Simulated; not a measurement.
**The perfect Sn wire along [100], 9 atoms a period, H-terminated**

Wanted: the relaxed geometry and the bands of the Sn wire along [100], 9 atoms a period, H-terminated.

Method: DFT PBE, plane waves, PAW; relaxation of a wire's period; PAW set soft_1, in the first sound run; inputs show where later runs differ.

## Step 1: The structure

The cell holds 21 atoms: 9 Sn and 12 H. Cell: a = 15.471 Å, b = 15.471 Å, c = 6.650 Å, α = 90.0°, β = 90.0°, γ = 90.0°. Vacuum lies along a and b. The structure's axis is c.

## Step 2: Relaxation of atoms and period

Band widths follow the bond lengths, so the wire is relaxed first. The atoms and the third cell vector are free; the box across stays fixed as vacuum. A Fermi-Dirac smearing is set since the result may be a metal. The pressure printed is a third of the stress's trace over the whole box, vacuum included; only the stress along the axis is relaxed.

The input, input.yaml:

```yaml
crystal:
  lattice:
    - [15.471, 0.0, 0.0]
    - [0.0, 15.471, 0.0]
    - [0.0, 0.0, 6.65]
  atoms:
    - { symbol: Sn, position: [0.499991143, 0.499991143, 0.0] }
    - { symbol: H, position: [0.327225131, 0.327225131, 0.098065719] }
    - { symbol: H, position: [0.672757155, 0.672757155, 0.098065719] }
    - { symbol: Sn, position: [0.392532026, 0.392532026, 0.25] }
    - { symbol: Sn, position: [0.60745026, 0.60745026, 0.25] }
    - { symbol: H, position: [0.219766014, 0.565298038, 0.348065719] }
    - { symbol: H, position: [0.434684248, 0.780216272, 0.348065719] }
    - { symbol: H, position: [0.565298038, 0.219766014, 0.348065719] }
    - { symbol: H, position: [0.780216272, 0.434684248, 0.348065719] }
    - { symbol: Sn, position: [0.285072909, 0.499991143, 0.5] }
    - { symbol: Sn, position: [0.499991143, 0.285072909, 0.5] }
    - { symbol: Sn, position: [0.499991143, 0.714909377, 0.5] }
    - { symbol: Sn, position: [0.714909377, 0.499991143, 0.5] }
    - { symbol: H, position: [0.219766014, 0.434684248, 0.651934281] }
    - { symbol: H, position: [0.434684248, 0.219766014, 0.651934281] }
    - { symbol: H, position: [0.565298038, 0.780216272, 0.651934281] }
    - { symbol: H, position: [0.780216272, 0.565298038, 0.651934281] }
    - { symbol: Sn, position: [0.392532026, 0.60745026, 0.75] }
    - { symbol: Sn, position: [0.60745026, 0.392532026, 0.75] }
    - { symbol: H, position: [0.327225131, 0.672757155, 0.901934281] }
    - { symbol: H, position: [0.672757155, 0.327225131, 0.901934281] }
kpoints:
  mp_grid: { grid: [1, 1, 13] }
scf:
  occupations: { method: fermi_dirac, width: 0.05 }
hamiltonian:
  xc: pbe
  pseudopotentials: { kind: paw, paw: { folder: soft_1 } }
relax:
  cell: { fix: [a, b, alpha, beta, gamma] }
  max_steps: 45
  f_tol: 0.03
```

Command:

```console
$ dft run input.yaml --threads 4 --pin off --max-ram 16384MiB --backend cpu --events-out ev --progress --plain --runs-dir out
```

Numbers of over 12 decimals in the logs are rounded to 6 here.

The log of the run:

```text
Engine: dft, aarch64-unknown-linux-gnu
Pseudopotentials: kind: paw
Pseudopotential: Sn, paw, valence charge 14, recommended cutoff 420 eV (normal), soft_1/Sn.paw
Pseudopotential: H, paw, valence charge 1, recommended cutoff 420 eV (normal), soft_1/H.paw
Functional definition: PBE
  parameter kappa = 0.804
  parameter beta = 0.066725
  exchange = pbe_x(kappa = kappa, mu = beta*pi^2/3)
  correlation = pbe_c(beta = beta)
Crystal: 21 atoms, lattice volume = 1591.690 Å³
Basis set: ecut = 420 eV, 31067 PW (Γ), exchange–correlation on 216×216×90 points (8 copies of the dense FFT grid, shifted against one another)
Bands: 90, of which v1, the nominal top of the filled ones, is band 69 counted from 1 (68 counted from 0)
Symmetry: 8 space group operations
Space group: P-42m (ITA 111), of the structure as read, at distance tolerance 1.2e-4 Å
k-points: 7 of 13
Non-local potential: Sn, projectors of the file, l = 0: 2, l = 1: 2, l = 2: 2, l = 3: 1
Non-local potential: H, projectors of the file, l = 0: 2, l = 1: 1
PAW form: soft (Blöchl's): semilocal exchange-correlation on the pseudo side does not see the compensation charge
PAW one-centre angular grid: Sn, 590 points (default); XC on 64 Gauss nodes
PAW one-centre angular grid: H, 110 points (default); XC on 64 Gauss nodes
Initial density: superposition of atomic densities (neutral atoms: chi_scale 0, normalization atom)
Initial wavefunctions: pseudopotential atomic-orbital guess
Functional: x = pbe(κ = 0.804, μ = 0.219515), c = pbe(β = 0.066725)
SCF iter   1: F=—  HF=-54407.217754 eV  |F-HF|=—  |Δ(HF+E_count)|=         —  Δρ=2.59e-2  dr2=1.09e1  ethr=3.10e-3  ⟨swp⟩=8.0  Hψ=3133  notcnv=0  defer=8
preconditioner: auto → Resta (q_TF=auto, 1.815 Å⁻¹)  ε∞=1.6  [insulator: Δε(μ)=2.448 eV  Ē_g=8.205 eV  σ=0.050 eV  W_gap=1.00  n_scr=150 (ndim 8)  ℏωp=6.4 eV  f_vac=0.628  D(μ)=0.00/eV (n_scr^D=0)  ε∞_Penn≈1.6  vacuum switching on, ρ_ref=4.9e-3 e/Å³]
SCF iter   2: F=—  HF=-54404.401915 eV  |F-HF|=—  |Δ(HF+E_count)|=    2.82e0  Δρ=9.08e-3  dr2=1.79e0  ethr=3.10e-3  ⟨swp⟩=4.0  Hψ=1006  notcnv=0  defer=95
SCF iter   3: F=—  HF=-54404.017104 eV  |F-HF|=—  |Δ(HF+E_count)|=   3.85e-1  Δρ=3.17e-3  dr2=4.11e-1  ethr=1.30e-3  ⟨swp⟩=4.0  Hψ=896  notcnv=0  defer=95
SCF iter   4: F=—  HF=-54403.936858 eV  |F-HF|=—  |Δ(HF+E_count)|=   8.02e-2  Δρ=9.00e-4  dr2=1.62e-2  ethr=2.98e-4  ⟨swp⟩=4.0  Hψ=1044  notcnv=0  defer=96
SCF iter   5: F=—  HF=-54403.938749 eV  |F-HF|=—  |Δ(HF+E_count)|=   1.89e-3  Δρ=3.29e-4  dr2=1.53e-3  ethr=1.18e-5  ⟨swp⟩=2.4  Hψ=933  notcnv=0  defer=96
SCF iter   6: F=—  HF=-54403.939585 eV  |F-HF|=—  |Δ(HF+E_count)|=   8.36e-4  Δρ=8.97e-5  dr2=1.33e-4  ethr=1.11e-6  ⟨swp⟩=2.0  Hψ=702  notcnv=0  defer=96
SCF iter   7: F=—  HF=-54403.939718 eV  |F-HF|=—  |Δ(HF+E_count)|=   1.34e-4  Δρ=1.48e-5  dr2=3.64e-6  ethr=9.65e-8  ⟨swp⟩=2.0  Hψ=702  notcnv=0  defer=96
SCF iter   8: F=—  HF=-54403.939869 eV  |F-HF|=—  |Δ(HF+E_count)|=   1.51e-4  Δρ=3.96e-6  dr2=2.98e-7  ethr=2.64e-9  ⟨swp⟩=2.9  Hψ=1075  notcnv=0  defer=96
SCF iter   9: F=-54403.939870 eV  HF=-54403.939870 eV  |F-HF|=8.66e-9  |Δ(HF+E_count)|=   6.94e-7  Δρ=1.05e-6  dr2=2.48e-8  ethr=7.25e-11  ⟨swp⟩=5.1  Hψ=2041  notcnv=0
SCF 1 converged in 9 iterations: F = -54403.939870 eV  dr2 = 2.48e-8
  greatest PAW one-centre occupation: 0.991 electrons in one spin orbital (limit 2), on the Sn atom at site 12 (counted from 0), in its partial waves of l = 2
relax step   1: F+E_penalty+E_count = -54403.93986995 eV  Δ(F+E_penalty+E_count) = +0.000e0 eV  max|allowed force component| = 1.820e-1 eV/Å  Δτ_max = 0.0000 Å  P = -0.409 GPa  Ω = 1591.690 Å³  fix = [a, b, alpha, beta, gamma]  reactions: a -0.413, b -0.413 GPa  (9 SCF iters, dr2 threshold 1.00e-7 eV, accepted)
Crystal: 21 atoms, lattice volume = 1577.340 Å³
Basis set: ecut = 420 eV, 30771 PW (Γ), exchange–correlation on 216×216×90 points (8 copies of the dense FFT grid, shifted against one another)
Initial density: handed on by an earlier stage of this run
Initial wavefunctions: those handed on with the density
iter 1 solved again at ethr=3.91e-4 eV; its pass at ethr=3.10e-3 eV (dr2=5.40e-1 eV) is discarded
SCF iter   1: F=—  HF=-54403.610243 eV  |F-HF|=—  |Δ(HF+E_count)|=         —  Δρ=7.17e-3  dr2=5.40e-1  ethr=3.91e-4  ⟨swp⟩=4.4  Hψ=3288  notcnv=0
preconditioner: auto → Resta (q_TF=auto, 1.818 Å⁻¹)  ε∞=1.6  [insulator: Δε(μ)=2.981 eV  Ē_g=8.214 eV  σ=0.050 eV  W_gap=1.00  n_scr=158 (ndim 8)  ℏωp=6.5 eV  f_vac=0.693  D(μ)=0.00/eV (n_scr^D=0)  ε∞_Penn≈1.6  vacuum switching on, ρ_ref=4.9e-3 e/Å³]
SCF iter   2: F=—  HF=-54403.548203 eV  |F-HF|=—  |Δ(HF+E_count)|=   6.20e-2  Δρ=3.38e-3  dr2=1.09e-1  ethr=3.91e-4  ⟨swp⟩=3.1  Hψ=835  notcnv=0
SCF iter   3: F=—  HF=-54403.546669 eV  |F-HF|=—  |Δ(HF+E_count)|=   1.53e-3  Δρ=7.45e-4  dr2=1.72e-2  ethr=7.91e-5  ⟨swp⟩=2.9  Hψ=937  notcnv=0
SCF iter   4: F=—  HF=-54403.543754 eV  |F-HF|=—  |Δ(HF+E_count)|=   2.92e-3  Δρ=1.43e-4  dr2=6.14e-4  ethr=1.24e-5  ⟨swp⟩=2.3  Hψ=887  notcnv=0  defer=1
SCF iter   5: F=—  HF=-54403.543907 eV  |F-HF|=—  |Δ(HF+E_count)|=   1.53e-4  Δρ=5.21e-5  dr2=5.87e-5  ethr=4.45e-7  ⟨swp⟩=2.0  Hψ=768  notcnv=0  defer=1
SCF iter   6: F=—  HF=-54403.543937 eV  |F-HF|=—  |Δ(HF+E_count)|=   3.01e-5  Δρ=1.43e-5  dr2=7.34e-6  ethr=4.25e-8  ⟨swp⟩=2.3  Hψ=986  notcnv=0  defer=1
SCF iter   7: F=-54403.543938 eV  HF=-54403.543938 eV  |F-HF|=5.53e-7  |Δ(HF+E_count)|=   7.90e-7  Δρ=6.00e-6  dr2=4.36e-7  ethr=1.50e-9  ⟨swp⟩=5.9  Hψ=2110  notcnv=0
SCF 2 converged in 7 iterations: F = -54403.543938 eV  dr2 = 4.36e-7
  greatest PAW one-centre occupation: 0.990 electrons in one spin orbital (limit 2), on the Sn atom at site 0 (counted from 0), in its partial waves of l = 2
relax step   2: F+E_penalty+E_count = -54403.54393815 eV  Δ(F+E_penalty+E_count) = +3.959e-1 eV  max|allowed force component| = 1.235e0 eV/Å  Δτ_max = 0.1928 Å  P = +0.647 GPa  Ω = 1577.340 Å³  energy of the carried Pulay correction = +1.138e-3 eV  fix = [a, b, alpha, beta, gamma]  (7 SCF iters, dr2 threshold 2.07e-6 eV, rejected (line search))
Crystal: 21 atoms, lattice volume = 1586.269 Å³
Basis set: ecut = 420 eV, 30931 PW (Γ), exchange–correlation on 216×216×90 points (8 copies of the dense FFT grid, shifted against one another)
iter 1 solved again at ethr=2.41e-4 eV; its pass at ethr=3.10e-3 eV (dr2=3.33e-1 eV) is discarded
SCF iter   1: F=—  HF=-54404.099887 eV  |F-HF|=—  |Δ(HF+E_count)|=         —  Δρ=5.51e-3  dr2=3.33e-1  ethr=2.41e-4  ⟨swp⟩=4.1  Hψ=3327  notcnv=0
[...]
SCF 3 converged in 10 iterations: F = -54404.040473 eV  dr2 = 1.56e-10
  greatest PAW one-centre occupation: 0.991 electrons in one spin orbital (limit 2), on the Sn atom at site 9 (counted from 0), in its partial waves of l = 2
relax step   3: F+E_penalty+E_count = -54404.04047297 eV  Δ(F+E_penalty+E_count) = -1.006e-1 eV  max|allowed force component| = 7.056e-2 eV/Å  Δτ_max = 0.0531 Å  P = -0.055 GPa  Ω = 1586.269 Å³  energy of the carried Pulay correction = +4.287e-4 eV  fix = [a, b, alpha, beta, gamma]  reactions: a -0.053, b -0.053 GPa  (10 SCF iters, accepted)
[...]
relax step   4: F+E_penalty+E_count = -54404.04298938 eV  Δ(F+E_penalty+E_count) = -2.516e-3 eV  max|allowed force component| = 3.973e-2 eV/Å  Δτ_max = 0.0267 Å  P = -0.006 GPa  Ω = 1581.946 Å³  energy of the carried Pulay correction = +7.716e-4 eV  fix = [a, b, alpha, beta, gamma]  reactions: a -0.010, b -0.010 GPa  (6 SCF iters, dr2 threshold 3.11e-7 eV, accepted)
[...]
relax step   5: F+E_penalty+E_count = -54404.04607164 eV  Δ(F+E_penalty+E_count) = -3.082e-3 eV  max|allowed force component| = 3.556e-3 eV/Å  Δτ_max = 0.0159 Å  P = -0.003 GPa  Ω = 1580.650 Å³  energy of the carried Pulay correction = +8.747e-4 eV  fix = [a, b, alpha, beta, gamma]  reactions: a -0.004, b -0.004 GPa  (6 SCF iters, dr2 threshold 9.87e-8 eV, accepted)
Initial wavefunctions: pseudopotential atomic-orbital guess (no wavefunctions were taken with the density)
iter 1 solved again at ethr=6.08e-7 eV; its pass at ethr=3.10e-3 eV (dr2=8.39e-4 eV) is discarded
SCF iter   1: F=—  HF=-54404.045045 eV  |F-HF|=—  |Δ(HF+E_count)|=         —  Δρ=7.19e-6  dr2=1.53e-7  ethr=6.08e-7  ⟨swp⟩=4.1  Hψ=5043  notcnv=0
eigensolver tolerance schedule: the retry pair's looser diagonalisation over-reported the residual by 5494.15 of it (diagonalisation noise at an unbounded share of the residual, at the tolerance the schedule requests for it); recorded, not acted on — ethr = c·dr2/N_el stays at c = 1.0e-1
preconditioner: auto → Resta (q_TF=auto, 1.817 Å⁻¹)  ε∞=1.7  [insulator: Δε(μ)=2.980 eV  Ē_g=7.966 eV  σ=0.050 eV  W_gap=1.00  n_scr=158 (ndim 8)  ℏωp=6.5 eV  f_vac=0.678  D(μ)=0.00/eV (n_scr^D=0)  ε∞_Penn≈1.7  vacuum switching on, ρ_ref=4.6e-3 e/Å³]
SCF iter   2: F=—  HF=-54404.045201 eV  |F-HF|=—  |Δ(HF+E_count)|=   1.56e-4  Δρ=3.71e-6  dr2=4.49e-8  ethr=1.11e-10  ⟨swp⟩=3.7  Hψ=1327  notcnv=0
SCF iter   3: F=—  HF=-54404.045201 eV  |F-HF|=—  |Δ(HF+E_count)|=   1.18e-7  Δρ=1.90e-6  dr2=9.04e-9  ethr=3.26e-11  ⟨swp⟩=2.7  Hψ=1023  notcnv=0
SCF iter   4: F=—  HF=-54404.045201 eV  |F-HF|=—  |Δ(HF+E_count)|=   4.41e-8  Δρ=2.14e-7  dr2=1.50e-9  ethr=6.55e-12  ⟨swp⟩=3.0  Hψ=1151  notcnv=0
SCF iter   5: F=-54404.045201 eV  HF=-54404.045201 eV  |F-HF|=2.18e-11  |Δ(HF+E_count)|=  3.57e-10  Δρ=7.09e-8  dr2=1.29e-10  ethr=1.00e-12  ⟨swp⟩=3.4  Hψ=2549  notcnv=0
SCF 6 converged in 5 iterations: F = -54404.045201 eV  dr2 = 1.29e-10
  greatest PAW one-centre occupation: 0.990 electrons in one spin orbital (limit 2), on the Sn atom at site 9 (counted from 0), in its partial waves of l = 2
relax step   6: F+E_penalty+E_count = -54404.04520088 eV  Δ(F+E_penalty+E_count) = +8.708e-4 eV  max|allowed force component| = 3.540e-3 eV/Å  Δτ_max = 0.0000 Å  P = -0.004 GPa  Ω = 1580.650 Å³  fix = [a, b, alpha, beta, gamma]  reactions: a -0.004, b -0.004 GPa  stress off target by 1.80e-3 GPa on what of the cell is left free  SCF on the basis re-selected at this cell (its energy is not comparable with the rows above)  (5 SCF iters)
basis re-selected at this cell: Δ(F+E_penalty+E_count) = +8.708e-4 eV, ΔP = -0.000 GPa vs the last step (what re-selecting the basis moved, of the pressure what is left beyond the Pulay correction that the steps carried, after the strain that the cell walked since its last selection, with what the two solves' SCF thresholds leave and, on support functions, any second-order correction that the steps lacked; it is no m [...]
SCF converged after 5 iterations
Free energy (F): -54404.045201 eV
Harris-Foulkes:  -54404.045201 eV  (|F-HF|=2.18e-11)
Internal energy: -54404.045201 eV  (E = F + TS)
E sigma→0 (E₀):  -54404.045201 eV
Fermi energy:    -1.876616 eV
--- Per-component energies (eV) ---
  E_band       = -2405.864893
  E_kinetic    = 1662.172256
  E_local      = -45618.913821  (includes V_loc(G=0)·N_el)
  E_nonlocal   = 1311.116414
  E_hartree    = 22010.377518
  E_xc         = -1226.670793
  E_vxc        = -843.421020  (∫ρ·V_xc dr)
  E_paw        = -39342.049280  (= ΣΔE_a)
  E_vpaw       = -2937.563647  (= ΣTr[D̂ρ^β])
  E_aug_tail   = -0.008046  (compensation charges beyond the density's cutoff)
  E_ewald      = 6799.930551
  E_smearing   = -0.000000  (= −TS)
  E_closure    = 0.000000  (closes the sum)
  Σ components = -54404.045201   (vs F -54404.045201, Δ=0.00e0)
--- Forces (eV/Å), atoms counted from 1 ---
  atom   1  Sn    -0.00000000     0.00000000     0.00000000
  atom   2  H      0.00156977     0.00156977    -0.00118403
  atom   3  H     -0.00156977    -0.00156977    -0.00118403
  atom   4  Sn    -0.00354031    -0.00354031    -0.00037000
  atom   5  Sn     0.00354031     0.00354031    -0.00037000
  atom   6  H      0.00318930     0.00016234    -0.00023544
  atom   7  H     -0.00016234    -0.00318930    -0.00023544
  atom   8  H      0.00016234     0.00318930    -0.00023544
  atom   9  H     -0.00318930    -0.00016234    -0.00023544
  atom  10  Sn    -0.00104089     0.00000000     0.00000000
  atom  11  Sn    -0.00000000    -0.00104089     0.00000000
  atom  12  Sn    -0.00000000     0.00104089     0.00000000
  atom  13  Sn     0.00104089     0.00000000    -0.00000000
  atom  14  H      0.00318930    -0.00016234     0.00023544
  atom  15  H     -0.00016234     0.00318930     0.00023544
  atom  16  H      0.00016234    -0.00318930     0.00023544
  atom  17  H     -0.00318930     0.00016234     0.00023544
  atom  18  Sn    -0.00354031     0.00354031     0.00037000
  atom  19  Sn     0.00354031    -0.00354031     0.00037000
  atom  20  H      0.00156977    -0.00156977     0.00118403
  atom  21  H     -0.00156977     0.00156977     0.00118403
  max |Σ_I F_I| component: 4.34e-19 eV/Å
--- Stress (GPa, compression-positive) ---
       -0.004452       0.000000       0.000000
        0.000000      -0.004452      -0.000000
        0.000000      -0.000000      -0.001798
  P = ⅓ Tr σ = -0.0036 GPa (-0.036 kbar)
--- Relaxed structure (5 steps of the walk, 4 accepted, 1 SCFs on fresh bases) ---
  F+E_penalty+E_count = -54404.04520088 eV   max|allowed force component| = 3.540e-3 eV/Å   (the final SCF, on the basis selected at the relaxed cell)
  cell:  # Å, volume = 1580.6496 Å³
    - [15.471, 0.0, 0.0]
    - [0.0, 15.471, 0]
    - [0.0, 0, 6.603875]
  atoms:
    - { symbol: Sn, position: [0.499991, 0.499991, 0] }
    - { symbol: H, position: [0.330204, 0.330204, 0.099872] }
    - { symbol: H, position: [0.669778, 0.669778, 0.099872] }
    - { symbol: Sn, position: [0.394866, 0.394866, 0.252823] }
    - { symbol: Sn, position: [0.605116, 0.605116, 0.252823] }
    - { symbol: H, position: [0.222305, 0.563649, 0.351230] }
    - { symbol: H, position: [0.436334, 0.777677, 0.351230] }
    - { symbol: H, position: [0.563649, 0.222305, 0.351230] }
    - { symbol: H, position: [0.777677, 0.436334, 0.351230] }
    - { symbol: Sn, position: [0.288968, 0.499991, 0.500000] }
    - { symbol: Sn, position: [0.499991, 0.288968, 0.500000] }
    - { symbol: Sn, position: [0.499991, 0.711015, 0.500000] }
    - { symbol: Sn, position: [0.711015, 0.499991, 0.500000] }
    - { symbol: H, position: [0.222305, 0.436334, 0.648770] }
    - { symbol: H, position: [0.436334, 0.222305, 0.648770] }
    - { symbol: H, position: [0.563649, 0.777677, 0.648770] }
    - { symbol: H, position: [0.777677, 0.563649, 0.648770] }
    - { symbol: Sn, position: [0.394866, 0.605116, 0.747177] }
    - { symbol: Sn, position: [0.605116, 0.394866, 0.747177] }
    - { symbol: H, position: [0.330204, 0.669778, 0.900128] }
    - { symbol: H, position: [0.669778, 0.330204, 0.900128] }
```

The job ended after 2.7 min (4 threads of Arm Neoverse V1, shared host; peak memory 2.9 GiB).

Step by step:

```tsv
step	energy less that of the first step (eV)	largest force component (eV/Å)	pressure (GPa)	volume (Å³)
1	0.0000	0.1820	-0.41	1591.69
2	0.3959	1.2355	0.65	1577.34
3	-0.1006	0.0706	-0.06	1586.27
4	-0.1031	0.0397	-0.01	1581.95
5	-0.1062	0.0036	0.00	1580.65
6*	-0.1053	0.0035	0.00	1580.65
```

Relaxation steps marked * repeat the geometry before them on a plane-wave basis chosen anew for their cell, so energy and pressure can jump there. Relaxation step 2 was tried and not accepted.

The run keeps the 8 symmetry operations that it works with, so distortions that break them were not tested.

```tsv
cell as run	before	after	change
c (Å)	6.650	6.604	-0.7 %
```

The atoms that moved most (Å, along periodic axes as changes of fractional coordinates times the final cell, across vacuum about the mean position):

```tsv
atom	dx	dy	dz	length
H3	-0.046	-0.046	0.012	0.066
H20	0.046	-0.046	-0.012	0.066
H21	-0.046	0.046	-0.012	0.066
H2	0.046	0.046	0.012	0.066
Sn13	-0.060	0.000	0.000	0.060
Sn12	0.000	-0.060	0.000	0.060
Sn10	0.060	0.000	0.000	0.060
Sn11	0.000	0.060	0.000	0.060
```

This step gave:

* cell length along the wire: 6.604 Å

The cell's length comes to 6.604 Å with spin left out.

[end of part 1 of 3]

[Logs are printed without paths, hosts, clocks, repeated set-up lines and the standing remarks that a program may print on its own settings, such as how far it seeks lower states.]

[Hosts, paths, dates, database ids (printed as entryN), source tags and the programs' standing remarks are cut or masked in the printed files.]
